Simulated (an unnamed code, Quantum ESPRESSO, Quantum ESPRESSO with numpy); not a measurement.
# Quantum ESPRESSO and the unnamed code on the carriers of CeO2 (invented, started as CdI2), part 2 of 4

Aim: do two plane-wave programs agree on the gap, masses and deformation potentials of CeO2 (invented, started as CdI2)?

Quantum ESPRESSO 7.5 and the unnamed code; DFT PBE, scalar-relativistic, plane waves, SSSP efficiency pseudopotentials (the session's first sound run).

So far, gap on the ground-state mesh (eV): step 2 (ground state, Quantum ESPRESSO) 2.30.

### 3. Bands over the whole zone, Quantum ESPRESSO

Transport needs the bands over the whole zone. They are solved at fixed density on 18×18×10 points, with empty bands.

Contents of nscf.in:

```
&control
  verbosity = 'high'
   calculation = 'nscf'
   prefix = 'x'
   outdir = './tmp'
   pseudo_dir = './pseudo'
/
&system
  nbnd = 21
   ibrav = 0
   nat = 3
   ntyp = 2
   ecutwfc = 60.0
   ecutrho = 480.0
   occupations = 'fixed'
/
&electrons
  diago_full_acc = .true.
  diago_thr_init = 1.0d-9
   conv_thr = 1.0d-12
   mixing_beta = 0.7
   electron_maxstep = 100
/
ATOMIC_SPECIES
 Ce    140.1160  Ce.upf
 O      15.9990  O.upf
CELL_PARAMETERS angstrom
     3.621493131    0.000000000    0.000000000
    -1.810746566    3.136305051    0.000000000
     0.000000000    0.000000000    5.416138887
ATOMIC_POSITIONS crystal
 Ce     0.000000000   0.000000000   0.000000000
 O      0.333333333   0.666666667   0.167208150
 O      0.666666667   0.333333333   0.832791850
K_POINTS automatic
 18 18 10 0 0 0
```

Launch:

```bash
> OMP_NUM_THREADS=1 mpirun -n 4 pw.x -nk 4 -in nscf.in > nscf.out
```

Output:

```text
[banner, memory and clock lines left out]
Program PWSCF v.7.5

     file Ce.upf: wavefunction(s)  6S 0P 5D 0D 4F 0F renormalized
     file O.upf: wavefunction(s)  2P renormalized

     Atomic positions and unit cell read from directory:
     ./tmp/x.save/

     Message from routine setup:
     using ibrav=0 with symmetry is DISCOURAGED, use correct ibrav instead

     G-vector sticks info

     bravais-lattice index     =            0
     lattice parameter (alat)  =       6.8436  a.u.
     unit-cell volume          =     415.1379 (a.u.)^3
     number of atoms/cell      =            3
     number of atomic types    =            2
     number of electrons       =        24.00
     number of Kohn-Sham states=           21
     kinetic-energy cutoff     =      60.0000  Ry
     charge density cutoff     =     480.0000  Ry
     Exchange-correlation= SLA  PW   PBX  PBC
                           (   1   4   3   4   0   0   0)

     celldm(1)=   6.843630  celldm(2)=   0.000000  celldm(3)=   0.000000
     celldm(4)=   0.000000  celldm(5)=   0.000000  celldm(6)=   0.000000

     crystal axes: (cart. coord. in units of alat)
               a(1) = (   1.000000   0.000000   0.000000 )
               a(2) = (  -0.500000   0.866025   0.000000 )
               a(3) = (   0.000000   0.000000   1.495554 )

     reciprocal axes: (cart. coord. in units 2 pi/alat)
               b(1) = (  1.000000  0.577350 -0.000000 )
               b(2) = (  0.000000  1.154701  0.000000 )
               b(3) = (  0.000000 -0.000000  0.668648 )

     PseudoPot. # 1 for Ce read from file:
     ./pseudo/Ce.upf
     Pseudo is Projector augmented-wave + core cor, Zval = 12.0
     Shape of augmentation charge: BESSEL
     Using radial grid of 1102 points,  8 beta functions with:
                l(1) =   0
                l(2) =   0
                l(3) =   1
                l(4) =   1
                l(5) =   2
                l(6) =   2
                l(7) =   3
                l(8) =   3
     Q(r) pseudized with 0 coefficients

     PseudoPot. # 2 for O  read from file:
     ./pseudo/O.upf
     Pseudo is Projector augmented-wave + core cor, Zval =  6.0
     Shape of augmentation charge: BESSEL
     Using radial grid of 1095 points,  4 beta functions with:
                l(1) =   0
                l(2) =   0
                l(3) =   1
                l(4) =   1
     Q(r) pseudized with 0 coefficients

     atomic species   valence    mass     pseudopotential
     Ce               12.00   140.11600     Ce( 1.00)
     O                 6.00    15.99900     O ( 1.00)

     12 Sym. Ops., with inversion, found

   Cartesian axes

     site n.     atom                  positions (alat units)
         1        Ce     tau(   1) = (   0.0000000   0.0000000   0.0000000  )
         2        O      tau(   2) = (  -0.0000000   0.5773503   0.2500688  )
         3        O      tau(   3) = (   0.5000000   0.2886751   1.2454853  )

   Crystallographic axes

     site n.     atom                  positions (cryst. coord.)
         1        Ce     tau(   1) = (  0.0000000  0.0000000  0.0000000  )
         2        O      tau(   2) = (  0.3333333  0.6666667  0.1672082  )
         3        O      tau(   3) = (  0.6666667  0.3333333  0.8327919  )

     number of k points=   330
                       cart. coord. in units 2pi/alat
        k(    1) = (   0.0000000   0.0000000   0.0000000), wk =   0.0006173
        k(    2) = (   0.0000000   0.0000000   0.0668648), wk =   0.0012346
        k(    3) = (   0.0000000   0.0000000   0.1337297), wk =   0.0012346
        k(    4) = (   0.0000000   0.0000000   0.2005945), wk =   0.0012346
        k(    5) = (   0.0000000   0.0000000   0.2674594), wk =   0.0012346
        k(    6) = (   0.0000000   0.0000000  -0.3343242), wk =   0.0006173
        [...]

                       cryst. coord.
        k(    1) = (   0.0000000   0.0000000   0.0000000), wk =   0.0006173
        k(    2) = (   0.0000000   0.0000000   0.1000000), wk =   0.0012346
        k(    3) = (   0.0000000   0.0000000   0.2000000), wk =   0.0012346
        k(    4) = (   0.0000000   0.0000000   0.3000000), wk =   0.0012346
        k(    5) = (   0.0000000   0.0000000   0.4000000), wk =   0.0012346
        k(    6) = (   0.0000000   0.0000000  -0.5000000), wk =   0.0006173
        [...]

     Dense  grid:    73685 G-vectors     FFT dimensions: (  48,  48,  72)

     Smooth grid:    26067 G-vectors     FFT dimensions: (  36,  36,  54)

     The potential is recalculated from file :
     ./tmp/x.save/charge-density

     Starting wfcs are   40 randomized atomic wfcs
     Checking if some PAW data can be deallocated...
       PAW data deallocated on    2 nodes for type:  1
       PAW data deallocated on    2 nodes for type:  2

     Band Structure Calculation
     Davidson diagonalization with overlap

     Computing kpt #:     1  of    83 on this pool

     Computing kpt #:     2  of    83 on this pool

     Computing kpt #:     3  of    83 on this pool

     Computing kpt #:     4  of    83 on this pool

     Computing kpt #:     5  of    83 on this pool

     Computing kpt #:     6  of    83 on this pool

     Computing kpt #:     7  of    83 on this pool

     Computing kpt #:     8  of    83 on this pool

     Computing kpt #:     9  of    83 on this pool

     Computing kpt #:    10  of    83 on this pool

     Computing kpt #:    11  of    83 on this pool

     Computing kpt #:    12  of    83 on this pool

     Computing kpt #:    13  of    83 on this pool

     Computing kpt #:    14  of    83 on this pool

     Computing kpt #:    15  of    83 on this pool

     Computing kpt #:    16  of    83 on this pool

[...]
Computing kpt #:    76  of    83 on this pool

     Computing kpt #:    77  of    83 on this pool

     Computing kpt #:    78  of    83 on this pool

     Computing kpt #:    79  of    83 on this pool

     Computing kpt #:    80  of    83 on this pool

     Computing kpt #:    81  of    83 on this pool

     Computing kpt #:    82  of    83 on this pool

     Computing kpt #:    83  of    83 on this pool

     ethr =  1.00E-09,  avg # of iterations = 34.0

     End of band structure calculation

          k = 0.0000 0.0000 0.0000 (  3283 PWs)   bands (ev):

   -27.7508 -12.5187 -11.0517  -9.8593  -9.8593  -8.1179   1.5382   1.5382
     2.3318   3.8100   4.0728   4.0728   6.7088   6.8922   6.8922   7.2205
     7.8562   7.8845   7.8845   9.8030  11.1411

          k = 0.0000 0.0000 0.0669 (  3289 PWs)   bands (ev):

   -27.7507 -12.5206 -11.0501  -9.8593  -9.8593  -8.1181   1.5388   1.5388
     2.3563   3.7817   4.0714   4.0714   6.7053   6.8925   6.8925   7.2205
     7.8474   7.8842   7.8842   9.8919  11.1351

          k = 0.0000 0.0000 0.1337 (  3271 PWs)   bands (ev):

   -27.7507 -12.5254 -11.0460  -9.8592  -9.8592  -8.1186   1.5405   1.5405
     2.4256   3.7031   4.0678   4.0678   6.6966   6.8934   6.8934   7.2205
     7.8268   7.8834   7.8834  10.1495  11.1194

          k = 0.0000 0.0000 0.2006 (  3277 PWs)   bands (ev):

   -27.7506 -12.5313 -11.0409  -9.8590  -9.8590  -8.1193   1.5425   1.5425
     2.5241   3.5932   4.0634   4.0634   6.6865   6.8944   6.8944   7.2205
     7.8051   7.8825   7.8825  10.5546  11.1001

     [... levels at further points cut ...]
          k =-0.2778 0.5453-0.2675 (  3241 PWs)   bands (ev):

   -27.4780 -13.4050 -12.8979 -10.3122  -8.4960  -7.8731   2.8011   3.3910
     3.4289   3.7965   3.9257   4.1740   6.8792   6.9077   6.9127   7.0321
     7.0790   7.2584   7.7109  10.9003  11.6819

     highest occupied, lowest unoccupied level (ev):     4.3769    6.6758

     XML data file, pseudopotentials, collected wavefunctions
```

This step gave:

```
gap on the band mesh : 2.299 eV
```

### 4. Effective masses, Quantum ESPRESSO

The curvature is taken from levels at small steps around each extremum, in 13 directions and at two step lengths.

bands.in, as its differences from nscf.in of step 3:

```diff
@@ -2,3 +2,3 @@
   verbosity = 'high'
-   calculation = 'nscf'
+   calculation = 'bands'
    prefix = 'x'
@@ -34,3 +34,12 @@
  O      0.666666667   0.333333333   0.832791850
-K_POINTS automatic
- 18 18 10 0 0 0
+K_POINTS crystal
+ 159
+   0.000000000  0.000000000 -0.500000000 1
+   0.023055141 -0.011527571 -0.500000000 1
+   0.000000000  0.019966338 -0.500000000 1
+   0.000000000  0.000000000 -0.465519789 1
+   0.016302447  0.005967110 -0.500000000 1
+   0.016302447 -0.022269556 -0.500000000 1
+   0.016302447 -0.008151223 -0.475618809 1
+   0.016302447 -0.008151223 -0.524381191 1
+      [... 151 more points cut here ...]
```

Launch:

```bash
> OMP_NUM_THREADS=1 mpirun -n 4 pw.x -nk 4 -in bands.in > bands.out
```

Output:

```text
[banner, memory and clock lines left out]
Program PWSCF v.7.5

     file Ce.upf: wavefunction(s)  6S 0P 5D 0D 4F 0F renormalized
     file O.upf: wavefunction(s)  2P renormalized

     Atomic positions and unit cell read from directory:
     ./tmp/x.save/

     Message from routine setup:
     using ibrav=0 with symmetry is DISCOURAGED, use correct ibrav instead

     G-vector sticks info

     bravais-lattice index     =            0
     lattice parameter (alat)  =       6.8436  a.u.
     unit-cell volume          =     415.1379 (a.u.)^3
     number of atoms/cell      =            3
     number of atomic types    =            2
     number of electrons       =        24.00
     number of Kohn-Sham states=           21
     kinetic-energy cutoff     =      60.0000  Ry
     charge density cutoff     =     480.0000  Ry
     Exchange-correlation= SLA  PW   PBX  PBC
                           (   1   4   3   4   0   0   0)

     celldm(1)=   6.843630  celldm(2)=   0.000000  celldm(3)=   0.000000
     celldm(4)=   0.000000  celldm(5)=   0.000000  celldm(6)=   0.000000

     crystal axes: (cart. coord. in units of alat)
               a(1) = (   1.000000   0.000000   0.000000 )
               a(2) = (  -0.500000   0.866025   0.000000 )
               a(3) = (   0.000000   0.000000   1.495554 )

     reciprocal axes: (cart. coord. in units 2 pi/alat)
               b(1) = (  1.000000  0.577350 -0.000000 )
               b(2) = (  0.000000  1.154701  0.000000 )
               b(3) = (  0.000000 -0.000000  0.668648 )

     PseudoPot. # 1 for Ce read from file:
     ./pseudo/Ce.upf
     Pseudo is Projector augmented-wave + core cor, Zval = 12.0
     Shape of augmentation charge: BESSEL
     Using radial grid of 1102 points,  8 beta functions with:
                l(1) =   0
                l(2) =   0
                l(3) =   1
                l(4) =   1
                l(5) =   2
                l(6) =   2
                l(7) =   3
                l(8) =   3
     Q(r) pseudized with 0 coefficients

     PseudoPot. # 2 for O  read from file:
     ./pseudo/O.upf
     Pseudo is Projector augmented-wave + core cor, Zval =  6.0
     Shape of augmentation charge: BESSEL
     Using radial grid of 1095 points,  4 beta functions with:
                l(1) =   0
                l(2) =   0
                l(3) =   1
                l(4) =   1
     Q(r) pseudized with 0 coefficients

     atomic species   valence    mass     pseudopotential
     Ce               12.00   140.11600     Ce( 1.00)
     O                 6.00    15.99900     O ( 1.00)

     12 Sym. Ops., with inversion, found

   Cartesian axes

     site n.     atom                  positions (alat units)
         1        Ce     tau(   1) = (   0.0000000   0.0000000   0.0000000  )
         2        O      tau(   2) = (  -0.0000000   0.5773503   0.2500688  )
         3        O      tau(   3) = (   0.5000000   0.2886751   1.2454853  )

   Crystallographic axes

     site n.     atom                  positions (cryst. coord.)
         1        Ce     tau(   1) = (  0.0000000  0.0000000  0.0000000  )
         2        O      tau(   2) = (  0.3333333  0.6666667  0.1672082  )
         3        O      tau(   3) = (  0.6666667  0.3333333  0.8327919  )

     number of k points=   159
                       cart. coord. in units 2pi/alat
        k(    1) = (   0.0000000   0.0000000  -0.3343242), wk =   0.0125786
        k(    2) = (   0.0230551  -0.0000000  -0.3343242), wk =   0.0125786
        k(    3) = (   0.0000000   0.0230551  -0.3343242), wk =   0.0125786
        k(    4) = (   0.0000000   0.0000000  -0.3112691), wk =   0.0125786
        k(    5) = (   0.0163024   0.0163024  -0.3343242), wk =   0.0125786
        k(    6) = (   0.0163024  -0.0163024  -0.3343242), wk =   0.0125786
        [...]

                       cryst. coord.
        k(    1) = (   0.0000000   0.0000000  -0.5000000), wk =   0.0125786
        k(    2) = (   0.0230551  -0.0115276  -0.5000000), wk =   0.0125786
        k(    3) = (   0.0000000   0.0199663  -0.5000000), wk =   0.0125786
        k(    4) = (   0.0000000   0.0000000  -0.4655198), wk =   0.0125786
        k(    5) = (   0.0163024   0.0059671  -0.5000000), wk =   0.0125786
        k(    6) = (   0.0163024  -0.0222696  -0.5000000), wk =   0.0125786
        [...]

     Dense  grid:    73685 G-vectors     FFT dimensions: (  48,  48,  72)

     Smooth grid:    26067 G-vectors     FFT dimensions: (  36,  36,  54)

     The potential is recalculated from file :
     ./tmp/x.save/charge-density

     Starting wfcs are   40 randomized atomic wfcs
     Checking if some PAW data can be deallocated...
       PAW data deallocated on    2 nodes for type:  1
       PAW data deallocated on    2 nodes for type:  2

     Band Structure Calculation
     Davidson diagonalization with overlap

     Computing kpt #:     1  of    40 on this pool

     Computing kpt #:     2  of    40 on this pool

     Computing kpt #:     3  of    40 on this pool

     Computing kpt #:     4  of    40 on this pool

     Computing kpt #:     5  of    40 on this pool

     Computing kpt #:     6  of    40 on this pool

     Computing kpt #:     7  of    40 on this pool

     Computing kpt #:     8  of    40 on this pool

     Computing kpt #:     9  of    40 on this pool

     Computing kpt #:    10  of    40 on this pool

     Computing kpt #:    11  of    40 on this pool

     Computing kpt #:    12  of    40 on this pool

     Computing kpt #:    13  of    40 on this pool

     Computing kpt #:    14  of    40 on this pool

     Computing kpt #:    15  of    40 on this pool

     Computing kpt #:    16  of    40 on this pool

[...]
Computing kpt #:    33  of    40 on this pool

     Computing kpt #:    34  of    40 on this pool

     Computing kpt #:    35  of    40 on this pool

     Computing kpt #:    36  of    40 on this pool

     Computing kpt #:    37  of    40 on this pool

     Computing kpt #:    38  of    40 on this pool

     Computing kpt #:    39  of    40 on this pool

     Computing kpt #:    40  of    40 on this pool

     ethr =  1.00E-09,  avg # of iterations = 32.2

     End of band structure calculation

          k = 0.0000 0.0000-0.3343 (  3326 PWs)   bands (ev):

   -27.7505 -12.5379 -11.0354  -9.8589  -9.8589  -8.1200   1.5447   1.5447
     2.6646   3.4401   4.0583   4.0583   6.6758   6.8956   6.8956   7.2205
     7.7846   7.8814   7.8814  11.0787  11.0787

          k = 0.0231-0.0000-0.3343 (  3318 PWs)   bands (ev):

   -27.7496 -12.5353 -11.0712  -9.8607  -9.8235  -8.1264   1.5501   1.5529
     2.6654   3.4418   4.0564   4.0583   6.6765   6.8954   6.8962   7.2202
     7.7847   7.8755   7.8775  11.0791  11.0871

          k = 0.0000 0.0231-0.3343 (  3316 PWs)   bands (ev):

   -27.7496 -12.5353 -11.0712  -9.8607  -9.8235  -8.1264   1.5501   1.5530
     2.6653   3.4418   4.0565   4.0583   6.6765   6.8954   6.8962   7.2202
     7.7847   7.8755   7.8775  11.0791  11.0871

          k = 0.0000 0.0000-0.3113 (  3326 PWs)   bands (ev):

   -27.7505 -12.5377 -11.0356  -9.8589  -9.8589  -8.1200   1.5447   1.5447
     2.6590   3.4462   4.0585   4.0585   6.6762   6.8956   6.8956   7.2205
     7.7852   7.8814   7.8814  11.0795  11.0795

     [... levels at further points cut ...]
          k = 0.2423 0.3469-0.3609 (  3251 PWs)   bands (ev):

   -27.5438 -13.3954 -12.2404 -10.3916  -8.9095  -7.6771   2.5156   2.7892
     3.0047   3.6594   4.1355   4.3765   6.8266   6.8805   6.9613   7.0739
     7.1773   7.3986   7.7662  11.3520  11.3684

     XML data file, pseudopotentials, collected wavefunctions
```

Numbers from this step:

```
gap                             : 2.297 eV
least direct gap at the extrema : 2.451 eV
```

Principal masses from central differences at 0.008 and 0.03 1/Å; none where several bands meet, where no mass tensor could be fitted or where the gap at the point is too small for a parabola; 0.04 and 0.08 1/Å away from Γ, extrapolated to zero step, since the plane-wave count jumps with k. Band extrema:

```csv
band,point,k1,k2,k3,valleys in the zone,degeneracy,E - E_VBM (eV),direct gap there (eV),m1 (m_e),m2 (m_e),m3 (m_e),DOS mass of one valley (m_e),conductivity mass (m_e),non-parabolicity (1/eV)
conduction,A,0,0,0.5,1,1,2.297,2.618,9.48,9.51,18.1,11.8,11.3,-
conduction,M,0,-0.5,0,3,1,2.435,2.566,-,-,-,-,-,-
valence,"(0.22,0.22,-0.5)",0.2157,0.2157,0.5,6,1,0,2.451,1.33,9.74,22.5,6.62,3.33,-
```

Cartesian directions of the cell. Directional masses, by row:

```csv
band,point,branch from the edge,offset from the edge (eV),m along 100 (m_e),m along 010 (m_e),m along 001 (m_e),m along 110 (m_e),m along 101 (m_e),m along 011 (m_e),m along 111 (m_e)
conduction,A,1,0,9.43,9.46,18.2,9.57,12.4,12.5,11.2
conduction,M,1,0,3.28,9.74,-,4.9,6.35,16.5,7.08
conduction,M,2,0.0219,13.8,4.95,-,7.25,25.8,9.63,10.6
valence,"(0.22,0.22,-0.5)",1,0,4.49,1.73,10.1,1.42,5.76,3.01,1.97
```

The refined gap is 2.297 eV, within a few meV of the value on the ground-state mesh. Spin–orbit coupling is left out, and with these heavy atoms it can move the edges and change the masses.

### 5. Transport from the interpolated bands, Quantum ESPRESSO

The bands are interpolated by star functions and summed on a fine mesh. With rigid bands and one relaxation time τ, the Seebeck coefficient is free of τ and the conductivities scale with it.

This step: DFT PBE, scalar-relativistic, plane waves, SSSP efficiency pseudopotentials (Quantum ESPRESSO with numpy post-processing).

Numbers from this step:

```
hole density-of-states mass at 300 K     : 20.3 m_e, all valleys
electron density-of-states mass at 300 K : 13.8 m_e, all valleys; rough where light
gap used                                 : 2.297 eV
```

Mean of the diagonal. Seebeck coefficient against n-type doping:

```csv
n-type doping (cm^-3),300 K (μV/K),600 K (μV/K),900 K (μV/K)
1.0e17,-989,-1087,-1121
1.0e18,-790,-889,-959
3.0e18,-696,-794,-865
1.0e19,-592,-691,-761
3.0e19,-497,-596,-667
1.0e20,-394,-492,-563
3.0e20,-300,-398,-469
1.0e21,-198,-296,-366
```

Mean of the diagonal. Seebeck coefficient against p-type doping:

```csv
p-type doping (cm^-3),300 K (μV/K),600 K (μV/K),900 K (μV/K)
1.0e17,1046,1094,1127
1.0e18,848,896,929
3.0e18,753,801,834
1.0e19,649,698,730
3.0e19,555,603,636
1.0e20,451,499,532
3.0e20,356,404,437
1.0e21,253,300,334
```

Settings: bands on 18×18×10 points, 1869 star functions (5 a point), sums on 96×96×55; no shift of the gap.

(Part 2 of 4 ends here.)

[Launcher and loader lines and one remark on files are left out of these logs.]

[Logs are printed without paths, hosts, clocks, repeated set-up lines and the standing remarks that a program may print on its own settings, such as how far it seeks lower states.]

[Hosts, paths, dates, database ids (printed as entryN), source tags and the programs' standing remarks are cut or masked in the printed files.]
